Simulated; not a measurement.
**Scatterers in a linear Hf chain**

Which defect blocks the current most, and in which spin?

Main program and level: unnamed code; DFT PBE, plane waves, PAW; relaxation of a chain's period, in the first sound run; inputs show where later runs differ.

### 1. Set-up

The cell holds 1 atom: 1 Hf. Cell: a = 7.500 Å, b = 7.500 Å, c = 3.255 Å, α = 90.0°, β = 90.0°, γ = 90.0°. Vacuum lies along a and b. The structure's axis is c.

### 2. Relaxing the period

Band widths follow the bond lengths, so the chain is relaxed first. The atoms and the third cell vector are free; the box across stays fixed as vacuum. Moments are seeded so that a magnetic state can form if it lies lower. A Fermi-Dirac smearing is set since the result may be a metal. The pressure printed is a third of the stress's trace over the whole box, vacuum included; only the stress along the axis is relaxed.

File input.yaml:

```yaml
crystal:
  lattice:
    - [7.5, 0.0, 0.0]
    - [0.0, 7.5, 0.0]
    - [0.0, 0.0, 3.255]
  atoms:
    - { symbol: Hf, position: [0.5, 0.5, 0.0], spin: 1.0 }
magnetization:
  spin_polarized: true
kpoints:
  mp_grid: { grid: [1, 1, 25] }
scf:
  occupations: { method: fermi_dirac, width: 0.05 }
hamiltonian:
  xc: pbe
relax:
  cell: { fix: [a, b, alpha, beta, gamma] }
  max_steps: 60
```

Command:

```
$ dft run input.yaml --threads 4 --pin off --max-ram 8192MiB --backend cpu --events-out ev --progress --plain --runs-dir out
```

Numbers of over 12 decimals in the logs are rounded to 6 here.

Log:

```text
Engine: dft, aarch64-unknown-linux-gnu
Pseudopotentials: kind: paw
Pseudopotential: Hf, paw, valence charge 26, recommended cutoff 420 eV (normal), Hf.paw
Functional definition: PBE
  parameter kappa = 0.804
  parameter beta = 0.066725
  exchange = pbe_x(kappa = kappa, mu = beta*pi^2/3)
  correlation = pbe_c(beta = beta)
Crystal: 1 atoms, lattice volume = 183.094 Å³
Basis set: ecut = 420 eV, 3587 PW (Γ), exchange–correlation on 108×108×48 points (8 copies of the dense FFT grid, shifted against one another)
Bands: 18, of which v1, the nominal top of the filled ones, is band 13 counted from 1 (12 counted from 0)
Symmetry: 16 space group operations
Space group: P4/mmm (ITA 123), of the structure as read, at distance tolerance 5.7e-5 Å
Magnetic group: BNS 123.339 (UNI 999), of the structure as read, at distance tolerance 5.7e-5 Å
k-points: 13 of 25
Non-local potential: Hf, projectors of the file, l = 0: 3, l = 1: 2, l = 2: 2, l = 3: 3
PAW form: soft (Blöchl's): semilocal exchange-correlation on the pseudo side does not see the compensation charge
PAW one-centre angular grid: Hf, 590 points (default); XC on 64 Gauss nodes
Initial density: superposition of atomic densities (neutral atoms: chi_scale 0, normalization atom)
Starting moments: Σ|m| = 1 μB on 1 of 1 site
Initial wavefunctions: pseudopotential atomic-orbital guess
Functional: x = pbe(κ = 0.804, μ = 0.219515), c = pbe(β = 0.066725)
SCF iter   1: F=—  HF=-15716.484122 eV  |F-HF|=—  |Δ(HF+E_count)|=         —  Δρ=1.04e-2 (↑1.04e-2 ↓7.28e-3)  dr2=9.14e-1  dr2_m=1.10e-2  M=1.057 μB ∫|m|=1.057 μB  β_m=0.30  ethr=3.10e-3  ⟨swp⟩=4.8  Hψ=1968  notcnv=0
Mixer restart at iter 1: flushing history
preconditioner: auto → LDOS  [metal: Δε(μ)=0.048 eV  Ē_g=11.971 eV  σ=0.050 eV  W_gap=0.23  n_scr=22 (ndim 8)  ℏωp=11.6 eV  f_vac=0.642  D(μ)=4.92/eV (n_scr^D=30)]
spin=Collinear: LDOS preconditioning applied to the charge; magnetization (m = ρ↑ − ρ↓) channel mixes plain (no charge-response kernel on spin).
SCF iter   2: F=—  HF=-15716.428983 eV  |F-HF|=—  |Δ(HF+E_count)|=   5.51e-2  Δρ=6.89e-3 (↑6.89e-3 ↓5.04e-3)  dr2=4.48e-1  dr2_m=5.14e-3  M=1.089 μB ∫|m|=1.089 μB  β_m=0.59  ethr=3.10e-3  ⟨swp⟩=1.7  Hψ=704  notcnv=0
SCF iter   3: F=—  HF=-15716.358791 eV  |F-HF|=—  |Δ(HF+E_count)|=   7.02e-2  Δρ=2.49e-3 (↑2.45e-3 ↓2.49e-3)  dr2=3.00e-2  dr2_m=1.15e-3  M=1.181 μB ∫|m|=1.181 μB  β_m=0.80  ethr=1.72e-3  ⟨swp⟩=2.1  Hψ=668  notcnv=0
SCF iter   4: F=—  HF=-15716.436070 eV  |F-HF|=—  |Δ(HF+E_count)|=         —  Δρ=2.30e-3 (↑2.30e-3 ↓1.67e-3)  dr2=6.91e-3  dr2_m=4.93e-3  M=1.435 μB ∫|m|=1.435 μB  β_m=0.80  ethr=1.16e-4  ⟨swp⟩=2.3  Hψ=902  notcnv=0
Mixer restart at iter 4: flushing history
SCF iter   5: F=—  HF=-15716.446888 eV  |F-HF|=—  |Δ(HF+E_count)|=   1.08e-2  Δρ=2.01e-3 (↑2.01e-3 ↓1.76e-3)  dr2=3.68e-3  dr2_m=4.50e-3  M=1.612 μB ∫|m|=1.612 μB  β_m=0.80  ethr=2.66e-5  ⟨swp⟩=2.1  Hψ=939  notcnv=0
SCF iter   6: F=—  HF=-15716.454943 eV  |F-HF|=—  |Δ(HF+E_count)|=   8.05e-3  Δρ=2.45e-3 (↑2.45e-3 ↓2.30e-3)  dr2=4.66e-3  dr2_m=8.11e-3  M=1.819 μB ∫|m|=1.819 μB  β_m=0.45  ethr=1.42e-5  ⟨swp⟩=2.5  Hψ=948  notcnv=0
SCF iter   7: F=-15716.481150 eV  HF=-15716.475742 eV  |F-HF|=5.41e-3  |Δ(HF+E_count)|=   2.08e-2  Δρ=3.19e-3 (↑3.05e-3 ↓3.19e-3)  dr2=6.70e-3  dr2_m=1.47e-2  M=2.187 μB ∫|m|=2.187 μB  β_m=0.27  ethr=1.42e-5  ⟨swp⟩=2.0  Hψ=920  notcnv=0
SCF iter   8: F=-15716.496361 eV  HF=-15716.490664 eV  |F-HF|=5.70e-3  |Δ(HF+E_count)|=   1.49e-2  Δρ=2.37e-3 (↑2.37e-3 ↓2.35e-3)  dr2=4.43e-3  dr2_m=8.41e-3  M=2.376 μB ∫|m|=2.376 μB  β_m=0.87  ethr=1.42e-5  ⟨swp⟩=2.0  Hψ=879  notcnv=0
SCF iter   9: F=-15716.502762 eV  HF=-15716.501716 eV  |F-HF|=1.05e-3  |Δ(HF+E_count)|=   1.11e-2  Δρ=9.97e-4 (↑8.31e-4 ↓9.97e-4)  dr2=5.28e-4  dr2_m=1.28e-3  M=2.463 μB ∫|m|=2.463 μB  β_m=0.93  ethr=1.42e-5  ⟨swp⟩=2.0  Hψ=921  notcnv=0
SCF iter  10: F=-15716.503164 eV  HF=-15716.502975 eV  |F-HF|=1.89e-4  |Δ(HF+E_count)|=   1.26e-3  Δρ=7.13e-4 (↑5.73e-4 ↓7.13e-4)  dr2=2.75e-4  dr2_m=6.29e-4  M=2.471 μB ∫|m|=2.471 μB  β_m=0.96  ethr=2.03e-6  ⟨swp⟩=2.6  Hψ=791  notcnv=0
SCF iter  11: F=-15716.503343 eV  HF=-15716.503323 eV  |F-HF|=2.02e-5  |Δ(HF+E_count)|=   3.48e-4  Δρ=1.99e-4 (↑1.21e-4 ↓1.99e-4)  dr2=1.76e-5  dr2_m=4.01e-5  M=2.475 μB ∫|m|=2.475 μB  β_m=0.98  ethr=1.06e-6  ⟨swp⟩=2.0  Hψ=784  notcnv=0
SCF iter  12: F=-15716.503366 eV  HF=-15716.503365 eV  |F-HF|=1.12e-6  |Δ(HF+E_count)|=   4.14e-5  Δρ=2.56e-5 (↑2.28e-5 ↓2.56e-5)  dr2=1.11e-6  dr2_m=6.80e-7  M=2.476 μB ∫|m|=2.476 μB  β_m=0.99  ethr=6.78e-8  ⟨swp⟩=2.4  Hψ=846  notcnv=0
SCF iter  13: F=-15716.503367 eV  HF=-15716.503367 eV  |F-HF|=3.91e-7  |Δ(HF+E_count)|=   1.90e-6  Δρ=1.97e-5 (↑1.97e-5 ↓1.17e-5)  dr2=4.41e-7  dr2_m=3.06e-7  M=2.476 μB ∫|m|=2.476 μB  β_m=1.00  ethr=4.26e-9  ⟨swp⟩=2.1  Hψ=818  notcnv=0
SCF iter  14: F=-15716.503367 eV  HF=-15716.503367 eV  |F-HF|=2.47e-7  |Δ(HF+E_count)|=   3.23e-7  Δρ=1.74e-5 (↑1.74e-5 ↓1.24e-5)  dr2=3.12e-7  dr2_m=3.10e-7  M=2.476 μB ∫|m|=2.476 μB  β_m=0.96  ethr=1.69e-9  ⟨swp⟩=2.6  Hψ=845  notcnv=0
SCF iter  15: F=-15716.503367 eV  HF=-15716.503367 eV  |F-HF|=1.60e-7  |Δ(HF+E_count)|=   2.50e-7  Δρ=1.32e-5 (↑1.32e-5 ↓1.15e-5)  dr2=1.57e-7  dr2_m=2.15e-7  M=2.476 μB ∫|m|=2.476 μB  β_m=0.97  ethr=1.20e-9  ⟨swp⟩=2.5  Hψ=836  notcnv=0
SCF iter  16: F=-15716.503367 eV  HF=-15716.503367 eV  |F-HF|=1.18e-8  |Δ(HF+E_count)|=   2.54e-7  Δρ=2.12e-6 (↑2.12e-6 ↓1.30e-6)  dr2=6.22e-9  dr2_m=2.43e-9  M=2.475 μB ∫|m|=2.475 μB  β_m=0.85  ethr=6.05e-10  ⟨swp⟩=2.0  Hψ=828  notcnv=0
SCF iter  17: F=-15716.503367 eV  HF=-15716.503367 eV  |F-HF|=8.28e-10  |Δ(HF+E_count)|=   3.31e-9  Δρ=6.29e-7 (↑6.29e-7 ↓4.16e-7)  dr2=1.03e-9  dr2_m=2.85e-10  M=2.475 μB ∫|m|=2.475 μB  ethr=2.39e-11  ⟨swp⟩=2.1  Hψ=1661  notcnv=0
at 2 of the mixer's solves, the last at iteration 7, it left a direction of its history that read negative out of its fit and stepped the other way along it
SCF 1 converged in 17 iterations: F = -15716.503367 eV  dr2 = 1.03e-9
  greatest PAW one-centre occupation: 0.999 electrons in one spin orbital (limit 2), on the Hf atom at site 0 (counted from 0), in its partial waves of l = 0
relax step   1: F+E_penalty+E_count = -15716.50336740 eV  Δ(F+E_penalty+E_count) = +0.000e0 eV  max|allowed force component| = 0.000e0 eV/Å  Δτ_max = 0.0000 Å  P = -1.205 GPa  Ω = 183.094 Å³  fix = [a, b, alpha, beta, gamma]  reactions: a -0.323, b -0.323 GPa  (17 SCF iters, dr2 threshold 1.00e-7 eV, accepted)
Crystal: 1 atoms, lattice volume = 174.232 Å³
[...]
WARN: the starting moments were not kept: the SCF closed with an absolute magnetisation of 2.3e-5 μB, where they sum to 1 μB in size (1 site). That is at most 0.1 of that sum. Measured as dr2_m measures the in/out step, that magnetisation stands 5.9e-11 eV from none, at or under the dr2_threshold of 1.0e-7 eV: it is no larger than a step whose dr2_m would equal this threshold. The system may hold no moment; this SCF  [...]
SCF 3 converged in 15 iterations: F = -15716.893998 eV  dr2 = 7.95e-11
relax step   3: F+E_penalty+E_count = -15716.89399760 eV  Δ(F+E_penalty+E_count) = -2.482e-1 eV  max|allowed force component| = 0.000e0 eV/Å  Δτ_max = 0.0000 Å  P = -1.539 GPa  Ω = 165.306 Å³  energy of the carried Pulay correction = +7.454e-4 eV  fix = [a, b, alpha, beta, gamma]  reactions: a -0.341, b -0.341 GPa  (15 SCF iters, dr2 threshold 1.00e-7 eV, accepted)
[...]
relax step   4: F+E_penalty+E_count = -15717.09061968 eV  Δ(F+E_penalty+E_count) = -1.966e-1 eV  max|allowed force component| = 0.000e0 eV/Å  Δτ_max = 0.0000 Å  P = -1.163 GPa  Ω = 156.380 Å³  energy of the carried Pulay correction = +1.140e-3 eV  fix = [a, b, alpha, beta, gamma]  reactions: a -0.345, b -0.345 GPa  (12 SCF iters, dr2 threshold 1.00e-7 eV, accepted)
[...]
relax step   5: F+E_penalty+E_count = -15717.17644064 eV  Δ(F+E_penalty+E_count) = -8.582e-2 eV  max|allowed force component| = 0.000e0 eV/Å  Δτ_max = 0.0000 Å  P = -0.371 GPa  Ω = 147.454 Å³  energy of the carried Pulay correction = +1.550e-3 eV  fix = [a, b, alpha, beta, gamma]  reactions: a -0.374, b -0.374 GPa  (22 SCF iters, dr2 threshold 1.00e-7 eV, accepted)
[...]
relax step   6: F+E_penalty+E_count = -15717.17786700 eV  Δ(F+E_penalty+E_count) = -1.426e-3 eV  max|allowed force component| = 0.000e0 eV/Å  Δτ_max = 0.0000 Å  P = -0.235 GPa  Ω = 146.112 Å³  energy of the carried Pulay correction = +1.613e-3 eV  fix = [a, b, alpha, beta, gamma]  reactions: a -0.377, b -0.377 GPa  (11 SCF iters, dr2 threshold 1.00e-7 eV, accepted)
[...]
relax step   7: F+E_penalty+E_count = -15717.17788346 eV  Δ(F+E_penalty+E_count) = -1.646e-5 eV  max|allowed force component| = 0.000e0 eV/Å  Δτ_max = 0.0000 Å  P = -0.251 GPa  Ω = 146.264 Å³  energy of the carried Pulay correction = +1.606e-3 eV  fix = [a, b, alpha, beta, gamma]  reactions: a -0.377, b -0.377 GPa  (8 SCF iters, dr2 threshold 6.29e-9 eV, accepted)
Basis set: ecut = 420 eV, 2873 PW (Γ), exchange–correlation on 108×108×36 points (8 copies of the dense FFT grid, shifted against one another)
Initial wavefunctions: pseudopotential atomic-orbital guess (no wavefunctions were taken with the density)
iter 1 solved again at ethr=3.72e-8 eV; its pass at ethr=3.10e-3 eV (dr2=9.68e-6 eV) is discarded
SCF iter   1: F=—  HF=-15717.177025 eV  |F-HF|=—  |Δ(HF+E_count)|=         —  Δρ=3.51e-5 (↑3.37e-5 ↓3.51e-5)  dr2=1.05e-6  dr2_m=3.31e-9  M=0.168 μB ∫|m|=0.168 μB  β_m=0.65  ethr=3.72e-8  ⟨swp⟩=4.0  Hψ=3614  notcnv=0
preconditioner: auto → LDOS  [metal: Δε(μ)=0.075 eV  Ē_g=12.050 eV  σ=0.050 eV  W_gap=0.36  n_scr=20 (ndim 8)  ℏωp=13.0 eV  f_vac=0.661  D(μ)=2.59/eV (n_scr^D=12)]
spin=Collinear: LDOS preconditioning applied to the charge; magnetization (m = ρ↑ − ρ↓) channel mixes plain (no charge-response kernel on spin).
SCF iter   2: F=—  HF=-15717.177029 eV  |F-HF|=—  |Δ(HF+E_count)|=   3.45e-6  Δρ=1.99e-5 (↑1.99e-5 ↓1.96e-5)  dr2=1.29e-6  dr2_m=2.50e-9  M=0.168 μB ∫|m|=0.168 μB  β_m=0.38  ethr=4.03e-9  ⟨swp⟩=2.8  Hψ=831  notcnv=0
SCF iter   3: F=—  HF=-15717.177027 eV  |F-HF|=—  |Δ(HF+E_count)|=   1.28e-6  Δρ=1.23e-5 (↑1.20e-5 ↓1.23e-5)  dr2=1.74e-7  dr2_m=1.53e-9  M=0.168 μB ∫|m|=0.168 μB  β_m=0.53  ethr=4.03e-9  ⟨swp⟩=2.1  Hψ=811  notcnv=0
SCF iter   4: F=—  HF=-15717.177028 eV  |F-HF|=—  |Δ(HF+E_count)|=   3.26e-7  Δρ=2.30e-6 (↑2.30e-6 ↓1.96e-6)  dr2=5.37e-9  dr2_m=8.34e-10  M=0.168 μB ∫|m|=0.168 μB  β_m=0.77  ethr=6.69e-10  ⟨swp⟩=2.1  Hψ=781  notcnv=0
SCF iter   5: F=—  HF=-15717.177028 eV  |F-HF|=—  |Δ(HF+E_count)|=   1.65e-8  Δρ=5.92e-7 (↑5.92e-7 ↓4.18e-7)  dr2=4.86e-10  dr2_m=2.62e-10  M=0.168 μB ∫|m|=0.168 μB  β_m=0.88  ethr=2.07e-11  ⟨swp⟩=2.0  Hψ=787  notcnv=0
SCF iter   6: F=—  HF=-15717.177028 eV  |F-HF|=—  |Δ(HF+E_count)|=  9.24e-10  Δρ=3.10e-7 (↑3.10e-7 ↓2.92e-7)  dr2=1.06e-10  dr2_m=1.07e-10  M=0.168 μB ∫|m|=0.168 μB  β_m=0.94  ethr=1.87e-12  ⟨swp⟩=2.1  Hψ=818  notcnv=0
SCF iter   7: F=—  HF=-15717.177028 eV  |F-HF|=—  |Δ(HF+E_count)|=  4.98e-10  Δρ=1.51e-7 (↑1.51e-7 ↓1.05e-7)  dr2=2.94e-11  dr2_m=1.57e-11  M=0.168 μB ∫|m|=0.169 μB  β_m=0.93  ethr=1.00e-12  ⟨swp⟩=2.2  Hψ=812  notcnv=0
SCF iter   8: F=-15717.177028 eV  HF=-15717.177028 eV  |F-HF|=0.00e0  |Δ(HF+E_count)|=  6.91e-11  Δρ=3.90e-8 (↑3.90e-8 ↓2.44e-8)  dr2=6.15e-12  dr2_m=6.44e-13  M=0.168 μB ∫|m|=0.169 μB  ethr=1.00e-12  ⟨swp⟩=4.3  Hψ=2344  notcnv=0
SCF 8 converged in 8 iterations: F = -15717.177028 eV  dr2 = 6.15e-12
relax step   8: F+E_penalty+E_count = -15717.17702782 eV  Δ(F+E_penalty+E_count) = +8.556e-4 eV  max|allowed force component| = 0.000e0 eV/Å  Δτ_max = 0.0000 Å  P = -0.255 GPa  Ω = 146.264 Å³  fix = [a, b, alpha, beta, gamma]  reactions: a -0.380, b -0.380 GPa  stress off target by 4.91e-3 GPa on what of the cell is left free  SCF on the basis re-selected at this cell (its energy is not comparable with the rows above)  (8 SCF iters)
basis re-selected at this cell: Δ(F+E_penalty+E_count) = +8.556e-4 eV, ΔP = -0.003 GPa vs the last step (what re-selecting the basis moved, of the pressure what is left beyond the Pulay correction that the steps carried, after the strain that the cell walked since its last selection, with what the two solves' SCF thresholds leave and, on support functions, any second-order correction that the steps lacked; it is no measure of the basis error at this ecutwfc). The dense FFT grid was sized anew with the basis: this SCF ran on 54×54×18 points, the steps before it on 54×54×24, so part of this shift can come from that change (see relax.cell in the input reference). [rest of the remark cut]
SCF converged after 8 iterations
Magnetization: 0.1685 μB (13.0842 up, 12.9158 down)
Absolute magnetization: 0.1694 μB (∫|ρ↑−ρ↓|, with the PAW one-centre terms)
Spin contamination: 0.0007 ħ² per cell (⟨S²⟩ above its minimum at these occupations)
Per-site moments (μB) at R_I (Å): [(0.063028, 1.072600)]
Free energy (F): -15717.177028 eV
Harris-Foulkes:  -15717.177028 eV  (|F-HF|=0.00e0)
Internal energy: -15717.155001 eV  (E = F + TS)
E sigma→0 (E₀):  -15717.166015 eV
Entropy (-TS):   -0.022027 eV (-22.027 meV/atom)
Fermi energy:    0.372982 eV
--- Per-component energies (eV) ---
  E_band       = -484.090536
  E_kinetic    = 425.903339
  E_local      = -11772.778754  (includes V_loc(G=0)·N_el)
  E_nonlocal   = -1244.502470
  E_hartree    = 5474.325624
  E_xc         = -297.834906
  E_vxc        = -263.012714  (∫ρ·V_xc dr)
  E_paw        = -6927.759997  (= ΣΔE_a)
  E_vpaw       = 1421.649148  (= ΣTr[D̂ρ^β])
  E_aug_tail   = -0.000001  (compensation charges beyond the density's cutoff)
  E_ewald      = -1374.507836
  E_smearing   = -0.022027  (= −TS)
  E_closure    = 0.000000  (closes the sum)
  Σ components = -15717.177028   (vs F -15717.177028, Δ=0.00e0)
--- Forces (eV/Å), atoms counted from 1 ---
  atom   1  Hf     0.00000000     0.00000000     0.00000000
  max |Σ_I F_I| component: 0.00e0 eV/Å
--- Stress (GPa, compression-positive) ---
       -0.379568       0.000000       0.000000
        0.000000      -0.379568       0.000000
        0.000000       0.000000      -0.004912
  P = ⅓ Tr σ = -0.2547 GPa (-2.547 kbar)
--- Relaxed structure (7 steps of the walk, 7 accepted, 1 SCFs on fresh bases) ---
  F+E_penalty+E_count = -15717.17702782 eV   max|allowed force component| = 0.000e0 eV/Å   (the final SCF, on the basis selected at the relaxed cell)
  cell:  # Å, volume = 146.2636 Å³
    - [7.5, 0.0, 0.0]
    - [0.0, 7.5, 0.0]
    - [0.0, 0.0, 2.600243]
  atoms:
    - { symbol: Hf, position: [0.5, 0.5, 0.0] }
```

Elapsed: 20 s, on 4 threads of Arm Neoverse V1, shared host; peak memory 0.47 GiB; 73 s of CPU time.

Relaxation path:

| step | energy less that of the first step (eV) | largest force component (eV/Å) | pressure (GPa) | volume (Å³) |
| --- | --- | --- | --- | --- |
| 1 | 0.0000 | 0.0000 | -1.20 | 183.09 |
| 2 | -0.1424 | 0.0000 | -0.91 | 174.23 |
| 3 | -0.3906 | 0.0000 | -1.54 | 165.31 |
| 4 | -0.5873 | 0.0000 | -1.16 | 156.38 |
| 5 | -0.6731 | 0.0000 | -0.37 | 147.45 |
| 6 | -0.6745 | 0.0000 | -0.23 | 146.11 |
| 7 | -0.6745 | 0.0000 | -0.25 | 146.26 |
| 8* | -0.6737 | 0.0000 | -0.25 | 146.26 |

Relaxation steps marked * repeat the geometry before them on a plane-wave basis chosen anew for their cell, so energy and pressure can jump there.

| cell as run | before | after | change |
| --- | --- | --- | --- |
| c (Å) | 3.255 | 2.600 | -20.1 % |

Final coordinates:

```cif
data_structure
_symmetry_space_group_name_H-M 'P 1'
_symmetry_Int_Tables_number 1
_cell_length_a 7.5000
_cell_length_b 7.5000
_cell_length_c 2.6002
_cell_angle_alpha 90.000
_cell_angle_beta 90.000
_cell_angle_gamma 90.000
_cell_volume 146.26
loop_
_atom_site_label
_atom_site_type_symbol
_atom_site_fract_x
_atom_site_fract_y
_atom_site_fract_z
_atom_site_occupancy
Hf1 Hf 0.50000 0.50000 0.00000 1
```

Numbers from this step:

```yaml
energy_at_zero_smearing: -15717.1660 eV
total_moment: 0.1685 μB
absolute_moment: 0.1694 μB
cell_length_along_the_wire: 2.600 Å
```

The cell's length comes to 2.600 Å with an absolute moment of 0.17 μB a cell. That is -20 % against the start, more than a small adjustment.

The cell shrank by 20.1 % in its periodic edges.

(Continued in part 2 of 5.)

[Logs are printed without paths, hosts, clocks, repeated set-up lines and the standing remarks that a program may print on its own settings, such as how far it seeks lower states.]

[Hosts, paths, dates, database ids (printed as entryN), source tags and the programs' standing remarks are cut or masked in the printed files.]
